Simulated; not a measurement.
**Glassy nearly rigid 77ZrO2-23SiO2 (mol %) at 1800 K (90 atoms), the geometry as built**

Calculated values (Kohn-Sham DFT, PBE, PAW (set soft_2), plane waves; cutoff 420 eV, Γ point, fermi-dirac smearing of 0.155 eV; density 4.39 g/cm³) for the geometry as built.

Extended XYZ; positions in Å, forces in eV/Å, q the Löwdin charge in e:

```xyz
90
Lattice="10.716 0.000 0.000 0.000 10.716 0.000 0.000 0.000 10.716" Properties=species:S:1:pos:R:3:charge:R:1:forces:R:3 pbc="T T T"
Zr 1.991 8.765 3.560 1.42 -0.397 2.140 -2.189
Zr 0.132 3.630 4.386 1.58 -0.001 1.280 2.027
Zr 2.725 7.118 6.926 1.55 0.262 -1.957 0.757
Zr 4.924 8.408 4.501 1.49 2.858 0.773 -0.799
Zr 1.345 1.156 2.435 1.50 -0.120 0.355 -1.157
Zr 7.194 7.835 6.827 1.51 -0.022 -0.497 -1.445
Zr 4.830 7.885 9.116 1.47 0.991 2.616 0.175
Zr 10.507 5.362 7.673 1.49 3.480 -2.159 -1.780
Zr 10.292 9.348 8.052 1.49 -1.353 -1.092 -1.809
Zr 10.144 9.319 0.797 1.48 1.794 0.439 2.410
Zr 7.152 10.549 9.242 1.50 0.255 -1.955 -1.395
Zr 4.270 5.921 1.759 1.54 -1.274 1.441 2.517
Zr 4.864 10.574 1.214 1.56 -0.590 -0.287 0.791
Zr 4.936 1.259 6.516 1.49 0.276 -1.653 -2.929
Zr 9.051 1.928 7.090 1.56 -0.383 -0.383 -3.100
Zr 2.422 10.677 8.815 1.47 1.152 2.236 2.714
Zr 9.320 7.850 4.207 1.40 -1.597 -2.095 -0.079
Zr 5.515 2.627 9.073 1.47 -0.216 4.349 0.558
Zr 0.859 6.099 1.490 1.44 0.413 0.944 1.539
Zr 7.101 7.936 0.883 1.43 -0.640 1.168 1.877
Zr 10.647 2.609 10.182 1.57 2.712 -0.062 0.631
Zr 8.790 5.136 1.442 1.51 -0.869 -1.271 2.864
Zr 7.703 10.429 3.968 1.37 -1.383 2.817 -0.175
Si 4.644 4.161 5.775 1.71 -2.019 -1.295 1.943
Si 2.810 5.122 9.515 1.68 3.875 -2.955 -2.618
Si 1.488 0.632 5.920 1.68 -2.304 4.253 -6.073
Si 7.471 5.647 9.183 1.68 1.173 -6.166 -7.859
Si 7.580 4.569 4.624 1.68 1.459 2.861 7.624
Si 3.892 2.775 3.285 1.68 -2.631 -2.679 3.449
Si 9.007 1.774 1.880 1.60 -5.037 1.199 2.100
O 8.384 8.733 8.105 -0.62 -0.008 0.341 0.922
O 0.378 1.925 6.007 -0.77 0.332 0.052 -0.508
O 0.670 4.982 5.880 -0.66 -0.958 -0.525 -0.253
O 8.762 3.066 0.845 -0.75 0.046 -0.232 -0.207
O 6.947 1.509 7.461 -0.73 -0.163 -0.209 1.873
O 9.797 3.421 8.350 -0.68 0.381 -1.330 0.847
O 3.805 9.627 2.993 -0.68 0.348 -1.712 0.121
O 6.001 9.289 10.419 -0.65 -1.856 0.372 -0.962
O 5.165 7.423 6.353 -0.67 -0.153 0.619 -0.148
O 10.328 5.223 3.134 -0.69 0.950 -0.406 -1.255
O 4.711 3.323 7.180 -0.71 0.707 -2.081 0.173
O 4.106 1.430 2.506 -0.75 -0.055 -0.738 -1.723
O 7.369 8.552 4.865 -0.64 -1.653 -0.035 0.414
O 4.656 2.604 4.859 -0.70 -2.189 1.593 -1.830
O 0.537 9.629 9.787 -0.64 0.277 -0.368 -0.514
O 10.183 7.188 0.617 -0.66 0.628 1.064 0.262
O 3.064 8.800 8.367 -0.69 0.820 -1.307 -1.566
O 9.263 9.746 2.849 -0.71 -0.271 -1.612 -0.150
O 0.854 7.079 7.821 -0.69 0.368 1.721 -0.761
O 5.883 9.314 7.767 -0.68 1.234 0.455 1.757
O 5.114 7.093 0.372 -0.67 0.374 -0.266 0.225
O 1.408 4.763 8.920 -0.77 -1.307 -0.957 -0.885
O 7.595 5.912 10.632 -0.76 1.773 1.565 6.969
O 9.779 0.846 0.839 -0.77 1.518 -1.252 -1.903
O 2.611 5.448 0.280 -0.78 -0.656 1.522 5.531
O 9.247 0.352 8.602 -0.69 -0.500 1.748 -0.880
O 6.101 1.131 10.502 -0.70 0.239 0.103 -0.574
O 6.499 9.345 2.292 -0.71 -1.325 -0.174 -1.049
O 3.529 5.266 6.107 -0.74 -0.516 0.811 -0.739
O 8.162 6.155 4.959 -0.79 -0.279 -0.486 0.753
O 4.253 4.182 9.459 -0.71 -1.254 -1.389 1.769
O 8.707 5.861 7.946 -0.68 -3.507 1.554 2.090
O 0.319 7.834 3.232 -0.62 -0.235 -1.226 -0.413
O 1.562 2.299 0.871 -0.63 -1.809 -0.047 -1.120
O 4.202 4.209 2.914 -0.76 1.385 3.760 -2.268
O 1.189 9.926 1.926 -0.66 -0.121 0.032 -0.725
O 2.045 2.933 3.460 -0.74 1.190 -0.429 1.299
O 2.489 6.942 2.424 -0.68 2.140 -0.664 -0.478
O 8.767 0.606 5.279 -0.65 0.083 1.256 2.404
O 5.292 6.794 3.320 -0.62 -1.371 0.532 -0.873
O 2.930 8.066 5.204 -0.61 -0.044 0.564 -0.012
O 1.438 0.018 4.345 -0.76 -0.654 -0.321 0.590
O 3.627 6.360 8.821 -0.66 -1.346 0.787 -1.727
O 8.832 3.658 5.547 -0.77 -0.364 -0.615 -0.522
O 7.467 1.407 2.686 -0.75 3.285 -0.399 -1.530
O 8.404 9.333 10.619 -0.62 -0.699 -0.186 0.080
O 10.229 2.180 2.911 -0.72 0.382 -0.036 1.054
O 8.085 6.934 2.265 -0.64 0.436 0.104 -0.036
O 7.051 4.049 9.021 -0.78 -0.244 0.159 0.205
O 7.770 4.249 3.193 -0.79 0.311 -0.997 -6.784
O 1.073 10.413 7.019 -0.75 -2.086 -4.838 4.787
O 9.701 8.626 5.909 -0.66 1.257 -0.529 0.792
O 6.128 4.392 5.465 -0.78 4.978 2.060 -1.972
O 5.751 10.600 5.117 -0.75 -0.799 -0.302 0.086
O 3.235 10.376 0.058 -0.64 1.664 0.222 -0.132
O 10.546 4.713 0.557 -0.61 0.453 -1.891 -1.741
O 3.012 0.831 5.990 -0.75 3.262 0.588 1.795
O 6.421 6.662 8.694 -0.73 -2.175 3.029 -2.215
O 4.278 1.139 8.462 -0.65 -0.543 -1.516 -0.133
O 1.383 1.632 8.920 -0.63 -1.548 0.100 1.222
```

The force components of 1.9 eV/Å r.m.s. hold both thermal displacement and the mismatch between the potential that made the cell and DFT. The network of bonds at the start is that of the classical potential that made the cell, and needn't be the one that DFT or experiment would give. Only the Γ point is sampled, in a cell whose shortest periodic width is 11 Å. The Löwdin charges lack the electrons that the projection spills, 0.045 e an atom on average.

The r.m.s. force component is 1.89 eV/Å; the longest force, 10.1 eV/Å, acts on Si27.

Measured cost: 26 s on 4 threads of Arm Neoverse V2, shared host (SCF and DOS, PBE, Zr23Si7O60, 90 atoms, k-mesh 1×1×1, cutoff 420 eV).

[Logs are printed without paths, hosts, clocks, repeated set-up lines and the standing remarks that a program may print on its own settings, such as how far it seeks lower states.]

[Hosts, paths, dates, database ids (printed as entryN), source tags and the programs' standing remarks are cut or masked in the printed files.]
